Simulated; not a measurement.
# Simulated STM of Ta2NF2 MXene, 2 layers, AB

Wanted: filled- and empty-state images of Ta2NF2 MXene, 2 layers, AB.

Method: plane-wave DFT, PBE-D4, built-in PAW, in the first sound run; inputs show where later runs differ.

## Step 1: Set-up

The cell holds 10 atoms: 4 F, 4 Ta and 2 N. Its edges and angles: a = 3.155 Å, b = 3.155 Å, c = 54.760 Å, α = 90.0°, β = 90.0°, γ = 120.0°. Vacuum lies along c.

## Step 2: Relaxing the slab

The starting cell is a guess, so the in-plane lattice and the atoms are relaxed first, with the slab cut off from its images along the normal.

Input file input.yaml:

```yaml
crystal:
  lattice:
    - [3.15458, 0.0, 0.0]
    - [-1.57729, 2.7319464183, 0.0]
    - [0.0, 0.0, 54.7604793873]
  atoms:
    - { symbol: F, position: [0.3333333333, 0.6666666667, 0.3917058477] }
    - { symbol: Ta, position: [0.6666666667, 0.3333333333, 0.4107963786], spin: 1.0 }
    - { symbol: "N", position: [0.0, 0.0, 0.4335265161] }
    - { symbol: Ta, position: [0.3333333333, 0.6666666667, 0.4562566535], spin: 1.0 }
    - { symbol: F, position: [0.6666666667, 0.3333333333, 0.4753471844] }
    - { symbol: F, position: [0.6666666667, 0.3333333333, 0.5246528156] }
    - { symbol: Ta, position: [0.0, 0.0, 0.5437433465], spin: -1.0 }
    - { symbol: "N", position: [0.3333333333, 0.6666666667, 0.5664734839] }
    - { symbol: Ta, position: [0.6666666667, 0.3333333333, 0.5892036214], spin: -1.0 }
    - { symbol: F, position: [0.0, 0.0, 0.6082941523] }
  periodic: [true, true, false]
magnetization:
  spin_polarized: true
kpoints:
  mp_grid: { grid: [10, 10, 1] }
hamiltonian:
  xc: pbe
  dispersion: d4
scf:
  occupations: { method: fermi_dirac, width: 0.05 }
  convergence: { dr2_threshold: 1.0e-09 }
relax:
  f_tol: 0.015
  max_steps: 90
  cell: {}
output:
  write_potential: true
  write_density: true
  volumetric_format: npy
```

Started as:

```console
$ dft run input.yaml --threads 4 --pin off --max-ram 6144MiB --backend cpu --events-out ev --progress --plain --runs-dir out
```

Numbers of over 12 decimals in the logs are rounded to 6 here.

The program printed:

```text
Warning: relax.cell: scf.convergence.dr2_threshold = 1e-9 eV is looser than the 2.09257309356e-10 eV advised for a relaxation that steers and ends on the stress (1e-10 eV for each atom of the cell: 10, times the square of relax.cell.stress_2d_tol = 0.05 N/m over 21.9 Å (the atoms' height at the walk's start and 5 Å past either face), 2.287e-2 GPa, over a crystal's default 0.05). What an SCF threshold leaves in a stress goes as its square root, and in the free energy as the threshold itself, and one threshold admits the most on a small cell: [figures from the program's tests cut] Set scf.convergence.dr2_threshold to 2.09257309356e-10 eV or tighter. [rest of the remark cut]
Engine: dft, aarch64-unknown-linux-gnu
Pseudopotentials: kind: paw
Pseudopotential: F, paw, valence charge 7, recommended cutoff 420 eV (normal), F.paw
Pseudopotential: Ta, paw, valence charge 13, recommended cutoff 420 eV (normal), Ta.paw
Pseudopotential: N, paw, valence charge 5, recommended cutoff 420 eV (normal), N.paw
Functional definition: PBE
  parameter kappa = 0.804
  parameter beta = 0.066725
  exchange = pbe_x(kappa = kappa, mu = beta*pi^2/3)
  correlation = pbe_c(beta = beta)
Crystal: 10 atoms, lattice volume = 471.934 Å³
Basis set: ecut = 420 eV, 9135 PW (Γ), exchange–correlation on 48×48×750 points (8 copies of the dense FFT grid, shifted against one another)
Bands: 57, of which v1, the nominal top of the filled ones, is band 45 counted from 1 (44 counted from 0)
Symmetry: 6 space group operations
Space group: P3m1 (ITA 156), of the structure as read, at distance tolerance 7.8e-5 Å
Magnetic group: BNS 164.87 (UNI 1317), of the structure as read, at distance tolerance 7.8e-5 Å
k-points: 14 of 100 (time reversal used)
Non-local potential: F, projectors of the file, l = 0: 2, l = 1: 2, l = 2: 1
Non-local potential: Ta, projectors of the file, l = 0: 3, l = 1: 2, l = 2: 2, l = 3: 1
Non-local potential: N, projectors of the file, l = 0: 2, l = 1: 2, l = 2: 1
PAW form: soft (Blöchl's): semilocal exchange-correlation on the pseudo side does not see the compensation charge
PAW one-centre angular grid: F, 110 points (default); XC on 64 Gauss nodes
PAW one-centre angular grid: Ta, 590 points (default); XC on 64 Gauss nodes
PAW one-centre angular grid: N, 110 points (default); XC on 64 Gauss nodes
Initial density: superposition of atomic densities (neutral atoms: chi_scale 0, normalization atom)
Starting moments: Σ|m| = 4 μB on 4 of 10 sites
Starting magnetic order: antiferromagnet; an inversion exchanges its spin sublattices: spin-degenerate at every k-point
Initial wavefunctions: pseudopotential atomic-orbital guess
Functional: x = pbe(κ = 0.804, μ = 0.219515), c = pbe(β = 0.066725)
SCF iter   1: F=—  HF=-43738.466511 eV  |F-HF|=—  |Δ(HF+E_count)|=         —  Δρ=3.22e-2 (↑3.22e-2 ↓3.22e-2)  dr2=3.07e1  dr2_m=1.79e-1  M=-0.000 μB ∫|m|=2.092 μB  β_m=0.30  ethr=3.10e-3  ⟨swp⟩=12.6  Hψ=10879  notcnv=0  defer=16
Mixer restart at iter 1: flushing history
preconditioner: auto → LDOS  [metal: Δε(μ)=0.044 eV  Ē_g=11.092 eV  σ=0.050 eV  W_gap=0.22  n_scr=36 (ndim 8)  ℏωp=12.1 eV  f_vac=0.729  D(μ)=7.65/eV (n_scr^D=28)]
spin=Collinear: LDOS preconditioning applied to the charge; magnetization (m = ρ↑ − ρ↓) channel mixes plain (no charge-response kernel on spin).
SCF iter   2: F=—  HF=-43735.511193 eV  |F-HF|=—  |Δ(HF+E_count)|=    2.96e0  Δρ=2.43e-2 (↑2.43e-2 ↓2.43e-2)  dr2=1.82e1  dr2_m=9.54e-2  M=-0.000 μB ∫|m|=2.034 μB  β_m=0.65  ethr=3.10e-3  ⟨swp⟩=3.4  Hψ=3057  notcnv=0  defer=46
SCF iter   3: F=—  HF=-43731.717938 eV  |F-HF|=—  |Δ(HF+E_count)|=    3.79e0  Δρ=5.71e-3 (↑5.68e-3 ↓5.71e-3)  dr2=6.04e-1  dr2_m=1.05e-2  M=-0.001 μB ∫|m|=1.598 μB  β_m=0.71  ethr=3.10e-3  ⟨swp⟩=5.7  Hψ=4677  notcnv=0  defer=48
SCF iter   4: F=—  HF=-43731.785900 eV  |F-HF|=—  |Δ(HF+E_count)|=   6.80e-2  Δρ=1.61e-3 (↑1.61e-3 ↓1.61e-3)  dr2=2.68e-2  dr2_m=3.05e-3  M=-0.001 μB ∫|m|=1.393 μB  β_m=0.77  ethr=6.71e-4  ⟨swp⟩=4.8  Hψ=3455  notcnv=0  defer=38
SCF iter   5: F=—  HF=-43731.813638 eV  |F-HF|=—  |Δ(HF+E_count)|=         —  Δρ=9.36e-4 (↑9.36e-4 ↓9.36e-4)  dr2=2.08e-3  dr2_m=3.56e-3  M=-0.001 μB ∫|m|=1.128 μB  β_m=0.77  ethr=2.98e-5  ⟨swp⟩=4.7  Hψ=4091  notcnv=0  defer=33
SCF iter   6: F=—  HF=-43731.815935 eV  |F-HF|=—  |Δ(HF+E_count)|=   2.30e-3  Δρ=5.25e-4 (↑5.25e-4 ↓5.25e-4)  dr2=5.05e-4  dr2_m=1.15e-3  M=-0.001 μB ∫|m|=1.020 μB  β_m=0.89  ethr=2.31e-6  ⟨swp⟩=4.0  Hψ=3955  notcnv=0  defer=32
SCF iter   7: F=—  HF=-43731.818071 eV  |F-HF|=—  |Δ(HF+E_count)|=   2.14e-3  Δρ=2.63e-4 (↑2.63e-4 ↓2.63e-4)  dr2=1.46e-4  dr2_m=2.52e-4  M=-0.000 μB ∫|m|=0.856 μB  β_m=0.94  ethr=5.61e-7  ⟨swp⟩=4.5  Hψ=4087  notcnv=0  defer=32
SCF iter   8: F=—  HF=-43731.818982 eV  |F-HF|=—  |Δ(HF+E_count)|=   9.11e-4  Δρ=1.79e-4 (↑1.78e-4 ↓1.79e-4)  dr2=1.53e-4  dr2_m=1.14e-4  M=-0.000 μB ∫|m|=0.743 μB  β_m=0.97  ethr=1.62e-7  ⟨swp⟩=5.0  Hψ=4422  notcnv=0  defer=32
SCF iter   9: F=—  HF=-43731.819351 eV  |F-HF|=—  |Δ(HF+E_count)|=   3.69e-4  Δρ=1.27e-4 (↑1.27e-4 ↓1.27e-4)  dr2=2.02e-5  dr2_m=6.74e-5  M=-0.000 μB ∫|m|=0.681 μB  β_m=0.60  ethr=1.62e-7  ⟨swp⟩=4.2  Hψ=3652  notcnv=0  defer=32
SCF iter  10: F=—  HF=-43731.819654 eV  |F-HF|=—  |Δ(HF+E_count)|=   3.03e-4  Δρ=7.65e-5 (↑7.65e-5 ↓7.60e-5)  dr2=5.95e-6  dr2_m=2.46e-5  M=-0.000 μB ∫|m|=0.588 μB  β_m=0.95  ethr=2.24e-8  ⟨swp⟩=5.9  Hψ=4957  notcnv=0  defer=34
SCF iter  11: F=—  HF=-43731.819845 eV  |F-HF|=—  |Δ(HF+E_count)|=   1.91e-4  Δρ=4.09e-5 (↑4.01e-5 ↓4.09e-5)  dr2=6.60e-6  dr2_m=6.04e-6  M=0.000 μB ∫|m|=0.476 μB  β_m=0.98  ethr=6.61e-9  ⟨swp⟩=7.0  Hψ=6012  notcnv=0  defer=34
SCF iter  12: F=—  HF=-43731.819881 eV  |F-HF|=—  |Δ(HF+E_count)|=   3.59e-5  Δρ=1.83e-5 (↑1.83e-5 ↓1.81e-5)  dr2=4.10e-6  dr2_m=8.82e-7  M=0.000 μB ∫|m|=0.405 μB  β_m=0.99  ethr=6.61e-9  ⟨swp⟩=5.9  Hψ=4986  notcnv=0  defer=34
SCF iter  13: F=—  HF=-43731.819886 eV  |F-HF|=—  |Δ(HF+E_count)|=   4.41e-6  Δρ=9.60e-6 (↑9.60e-6 ↓9.07e-6)  dr2=7.77e-7  dr2_m=2.26e-7  M=0.000 μB ∫|m|=0.377 μB  β_m=0.99  ethr=4.55e-9  ⟨swp⟩=5.0  Hψ=4130  notcnv=0  defer=34
SCF iter  14: F=—  HF=-43731.819886 eV  |F-HF|=—  |Δ(HF+E_count)|=   4.79e-7  Δρ=3.62e-6 (↑3.40e-6 ↓3.62e-6)  dr2=1.05e-7  dr2_m=3.30e-8  M=0.000 μB ∫|m|=0.382 μB  β_m=1.00  ethr=8.64e-10  ⟨swp⟩=4.2  Hψ=3909  notcnv=0  defer=34
SCF iter  15: F=—  HF=-43731.819886 eV  |F-HF|=—  |Δ(HF+E_count)|=   4.55e-8  Δρ=2.17e-6 (↑2.17e-6 ↓2.16e-6)  dr2=2.14e-8  dr2_m=1.63e-8  M=0.000 μB ∫|m|=0.383 μB  β_m=0.98  ethr=1.17e-10  ⟨swp⟩=4.2  Hψ=3812  notcnv=0  defer=34
[...]
preconditioner: auto → Resta (q_TF=auto, 2.042 Å⁻¹)  ε∞=2.5  [insulator: Δε(μ)=0.177 eV  Ē_g=9.389 eV  σ=0.050 eV  W_gap=0.64  n_scr=34 (ndim 8)  ℏωp=11.6 eV  f_vac=0.743  D(μ)=2.99/eV (n_scr^D=16)  ε∞_Penn≈2.5  vacuum switching on, ρ_ref=6.4e-3 e/Å³]
spin=Collinear: Resta preconditioning applied to the charge; magnetization (m = ρ↑ − ρ↓) channel mixes plain (no charge-response kernel on spin).
SCF iter   2: F=—  HF=-43736.091148 eV  |F-HF|=—  |Δ(HF+E_count)|=   9.19e-4  Δρ=1.00e-5 (↑1.00e-5 ↓1.00e-5)  dr2=5.54e-7  dr2_m=1.32e-12  M=-0.000 μB ∫|m|=0.000 μB  β_m=0.50  ethr=8.95e-10  ⟨swp⟩=4.5  Hψ=4317  notcnv=0
SCF iter   3: F=—  HF=-43736.091345 eV  |F-HF|=—  |Δ(HF+E_count)|=   1.97e-4  Δρ=6.50e-6 (↑6.50e-6 ↓6.50e-6)  dr2=9.71e-6  dr2_m=7.63e-13  M=-0.000 μB ∫|m|=0.000 μB  β_m=0.34  ethr=6.16e-10  ⟨swp⟩=3.0  Hψ=2646  notcnv=0  recentre
SCF iter   4: F=—  HF=-43736.091408 eV  |F-HF|=—  |Δ(HF+E_count)|=   6.29e-5  Δρ=4.56e-6 (↑4.56e-6 ↓4.56e-6)  dr2=1.54e-6  dr2_m=6.72e-13  M=-0.000 μB ∫|m|=0.000 μB  β_m=0.29  ethr=6.16e-10  ⟨swp⟩=2.8  Hψ=2136  notcnv=0
SCF iter   5: F=—  HF=-43736.091541 eV  |F-HF|=—  |Δ(HF+E_count)|=   1.33e-4  Δρ=4.31e-7 (↑4.31e-7 ↓4.31e-7)  dr2=3.72e-9  dr2_m=2.42e-13  M=-0.000 μB ∫|m|=0.000 μB  β_m=0.39  ethr=6.16e-10  ⟨swp⟩=2.2  Hψ=1934  notcnv=0
SCF iter   6: F=—  HF=-43736.091526 eV  |F-HF|=—  |Δ(HF+E_count)|=   1.51e-5  Δρ=1.87e-7 (↑1.87e-7 ↓1.87e-7)  dr2=2.12e-9  dr2_m=1.25e-13  M=-0.000 μB ∫|m|=0.000 μB  β_m=0.41  ethr=4.13e-12  ⟨swp⟩=5.1  Hψ=4523  notcnv=0
SCF iter   7: F=—  HF=-43736.091526 eV  |F-HF|=—  |Δ(HF+E_count)|=   3.59e-8  Δρ=1.12e-7 (↑1.12e-7 ↓1.11e-7)  dr2=1.84e-10  dr2_m=8.71e-14  M=0.000 μB ∫|m|=0.000 μB  β_m=0.49  ethr=2.35e-12  ⟨swp⟩=3.1  Hψ=2503  notcnv=0
SCF iter   8: F=-43736.091526 eV  HF=-43736.091526 eV  |F-HF|=1.24e-7  |Δ(HF+E_count)|=   2.88e-8  Δρ=5.96e-8 (↑5.96e-8 ↓5.94e-8)  dr2=7.84e-11  dr2_m=1.89e-14  M=0.000 μB ∫|m|=0.000 μB  ethr=1.00e-12  ⟨swp⟩=15.9  Hψ=13727  notcnv=0
the starting moments were not kept: the SCF closed with an absolute magnetisation of 7.9e-7 μB, where they sum to 4 μB in size (4 sites). That is at most 0.1 of that sum. Measured as dr2_m measures the in/out step, that magnetisation stands 3.4e-14 eV from none, at or under the dr2_threshold of 1.0e-9 eV: it is no larger than a step whose dr2_m would equal this threshold.
SCF 12 converged in 8 iterations: F = -43736.091526 eV  dr2 = 7.84e-11
relax step  12: F+E_penalty+E_count = -43736.09152611 eV  Δ(F+E_penalty+E_count) = -2.628e-3 eV  max|allowed force component| = 1.686e-3 eV/Å  Δτ_max = 0.0000 Å  P = +0.020 N/m  Ω = 511.908 Å³  fix = [c, alpha, beta]  reactions: c +0.000 N/m  stress off target by 1.97e-2 N/m on what of the cell is left free  SCF on the basis re-selected at this cell (its energy is not comparable with the rows above)  (8 SCF iters)
basis re-selected at this cell: Δ(F+E_penalty+E_count) = -2.628e-3 eV, ΔP = +0.022 N/m vs the last step (what re-selecting the basis moved, of the pressure what is left beyond the Pulay correction that the steps carried, after the strain that the cell walked since its last selection, with what the two solves' SCF thresholds leave and, on support functions, any second-order correction that the steps lacked; it is no m [...]
WARN: The output density's exchange-correlation potential varies sharply where the density is thin. Do not read a vacuum level from v_tot or v_xc, or from such a field of the output density. On a cell that repeats whose density bears no net charge and no dipole along the vacuum's axis use v_es (v_loc + v_h of the components); under efield.dipole_correction with no amplitude use v_es + v_field, which holds any externa [...]
SCF converged after 8 iterations
Magnetization: 0.0000 μB (45.0000 up, 45.0000 down)
Absolute magnetization: 0.0000 μB (∫|ρ↑−ρ↓|, with the PAW one-centre terms)
Spin contamination: 0.0000 ħ² per cell (⟨S²⟩ above its minimum at these occupations)
Per-site moments (μB) at R_I (Å): [(2.908683057733947e-9, 0.956545), (9.506037421906367e-8, 0.883151), (-7.82833553988862e-9, 0.883151), (-9.057418735948089e-8, 0.883417), (-1.1475944377090839e-9, 0.955497), (3.722933185189133e-9, 0.955497), (8.531134429257866e-8, 0.883417), (-3.4848848729300595e-10, 0.883151), (-8.562495417684868e-8, 0.883151), (-1.8245560240381655e-9, 0.956545)]
Free energy (F): -43736.091526 eV
Harris-Foulkes:  -43736.091526 eV  (|F-HF|=1.24e-7)
Internal energy: -43736.064984 eV  (E = F + TS)
E sigma→0 (E₀):  -43736.078255 eV
Entropy (-TS):   -0.026542 eV (-2.654 meV/atom)
Fermi energy:    -3.586350 eV
--- Per-component energies (eV) ---
  E_band       = -2318.705055
  E_kinetic    = 2566.361906
  E_local      = -709844.029717  (includes V_loc(G=0)·N_el)
  E_nonlocal   = 445.918522
  E_hartree    = 353325.406530
  E_xc         = -1315.446292
  E_vxc        = -1381.174344  (∫ρ·V_xc dr)
  E_paw        = -34644.870256  (= ΣΔE_a)
  E_vpaw       = -756.606333  (= ΣTr[D̂ρ^β])
  E_aug_tail   = 0.009144  (compensation charges beyond the density's cutoff)
  E_ewald      = 345732.192453
  E_disp       = -1.607273  (pairwise vdW)
  E_smearing   = -0.026542  (= −TS)
  E_closure    = -0.000000  (closes the sum)
  Σ components = -43736.091526   (vs F -43736.091526, Δ=0.00e0)
--- Forces (eV/Å), atoms counted from 1 ---
  atom   1  F      0.00000000    -0.00000000    -0.00011856
  atom   2  Ta     0.00000000     0.00000000     0.00142678
  atom   3  N      0.00000000     0.00000000    -0.00168569
  atom   4  Ta     0.00000000    -0.00000000     0.00046564
  atom   5  F      0.00000000     0.00000000    -0.00029732
  atom   6  F     -0.00000000     0.00000000     0.00029981
  atom   7  Ta     0.00000000     0.00000000    -0.00046311
  atom   8  N      0.00000000    -0.00000000     0.00168542
  atom   9  Ta    -0.00000000     0.00000000    -0.00142651
  atom  10  F     -0.00000000     0.00000000     0.00011943
  max |Σ_I F_I| component: 5.88e-6 eV/Å
--- 2D stress c σ (N/m, compression-positive) ---
        0.019732      -0.000000      -0.000000
        0.000000       0.019732      -0.000000
       -0.000000      -0.000000       0.000000
  P = ½ c Tr σ = 0.0197 N/m
--- Band table (eV; the first three rows and the last of 28) ---
  k-point 0 ↑: bands = [... 41 lower, -6.0186, -6.0184, -6.0184, -4.3741, -4.1760, -3.7534, -3.6296, -2.5165, ... 8 higher]
  k-point 1 ↑: bands = [... 41 lower, -6.2490, -5.8207, -5.8201, -4.1044, -3.9769, -3.3013, -3.2129, -2.7999, ... 8 higher]
  k-point 2 ↑: bands = [... 41 lower, -6.6662, -5.2784, -5.2773, -4.0166, -3.9962, -2.9655, -2.8876, -2.6651, ... 8 higher]
  k-point 13 ↓: bands = [... 41 lower, -5.6569, -5.3970, -5.3887, -4.4762, -4.4574, -1.6683, -1.6488, -1.4814, ... 8 higher]
  the weakly bound empty levels are not read free of the cell's end (no_gap_told)
--- Relaxed structure (10 steps of the walk, 9 accepted, 2 SCFs on fresh bases) ---
  F+E_penalty+E_count = -43736.09152611 eV   max|allowed force component| = 1.686e-3 eV/Å   (the final SCF, on the basis selected at the relaxed cell)
  cell:  # Å, volume = 511.9077 Å³
    - [3.285465, 0, 0]
    - [-1.642733, 2.845296, 0]
    - [0, 0, 54.7604793873]
  atoms:
    - { symbol: F, position: [0.333333, 0.666667, 0.388176] }
    - { symbol: Ta, position: [0.666667, 0.333333, 0.412534] }
    - { symbol: N, position: [-1.776356839519804e-17, -2.2204460492583907e-17, 0.430664] }
    - { symbol: Ta, position: [0.333333, 0.666667, 0.448819] }
    - { symbol: F, position: [0.666667, 0.333333, 0.473096] }
    - { symbol: F, position: [0.666667, 0.333333, 0.526904] }
    - { symbol: Ta, position: [-1.7763568395198042e-17, -2.2204460492583907e-17, 0.551181] }
    - { symbol: N, position: [0.333333, 0.666667, 0.569336] }
    - { symbol: Ta, position: [0.666667, 0.333333, 0.587466] }
    - { symbol: F, position: [-1.776356839519804e-17, -2.2204460492583907e-17, 0.611824] }
```

Run time: 5.6 min. Hardware: 4 threads of Arm Neoverse V2, shared host; peak memory 1.5 GiB.

Step by step:

```tsv
step	energy less that of the first step (eV)	largest force component (eV/Å)	volume (Å³)
1	0.0000	5.5568	471.93
2	-3.7232	1.9490	478.38
3	-3.3035	4.1993	511.69
4	-4.1784	0.3635	501.00
5	-4.2080	0.0944	508.48
6	-4.2097	0.0233	509.04
7	-4.2101	0.0032	508.99
8*	-4.2694	0.0028	508.99
9	-4.2691	0.0229	511.75
10	-4.2689	0.0202	511.98
11	-4.2690	0.0017	511.91
12*	-4.2716	0.0017	511.91
```

Relaxation steps marked * repeat the geometry before them on a plane-wave basis chosen anew for their cell, so energy and pressure can jump there. Relaxation step 3 was tried and not accepted.

Forces are held to the 6 operations that the run works with; a distortion that breaks them can't arise in this run.

```tsv
cell as run	before	after	change
a (Å)	3.155	3.285	+4.1 %
b (Å)	3.155	3.285	+4.1 %
```

The atoms that moved most (Å, along periodic axes as changes of fractional coordinates times the final cell, across vacuum about the mean position):

```tsv
atom	dx	dy	dz	length
Ta4	0.000	0.000	-0.407	0.407
Ta7	0.000	0.000	0.407	0.407
F10	0.000	0.000	0.193	0.193
F1	0.000	0.000	-0.193	0.193
N8	0.000	0.000	0.157	0.157
N3	0.000	0.000	-0.157	0.157
F5	0.000	0.000	-0.123	0.123
F6	0.000	0.000	0.123	0.123
```

Final coordinates:

```cif
data_structure
_symmetry_space_group_name_H-M 'P 1'
_symmetry_Int_Tables_number 1
_cell_length_a 3.2855
_cell_length_b 3.2855
_cell_length_c 54.7605
_cell_angle_alpha 90.000
_cell_angle_beta 90.000
_cell_angle_gamma 120.000
_cell_volume 511.91
loop_
_atom_site_label
_atom_site_type_symbol
_atom_site_fract_x
_atom_site_fract_y
_atom_site_fract_z
_atom_site_occupancy
F1 F 0.33333 0.66667 0.38818 1
Ta2 Ta 0.66667 0.33333 0.41253 1
N3 N 0.00000 0.00000 0.43066 1
Ta4 Ta 0.33333 0.66667 0.44882 1
F5 F 0.66667 0.33333 0.47310 1
F6 F 0.66667 0.33333 0.52690 1
Ta7 Ta 0.00000 0.00000 0.55118 1
N8 N 0.33333 0.66667 0.56934 1
Ta9 Ta 0.66667 0.33333 0.58747 1
F10 F 0.00000 0.00000 0.61182 1
```

Numbers from this step:

* energy at zero smearing: -43736.0783 eV

The lattice constant a goes from 3.155 to 3.285 Å.

[end of part 1 of 4]

[Logs are printed without paths, hosts, clocks, repeated set-up lines and the standing remarks that a program may print on its own settings, such as how far it seeks lower states.]

[Hosts, paths, dates, database ids (printed as entryN), source tags and the programs' standing remarks are cut or masked in the printed files.]
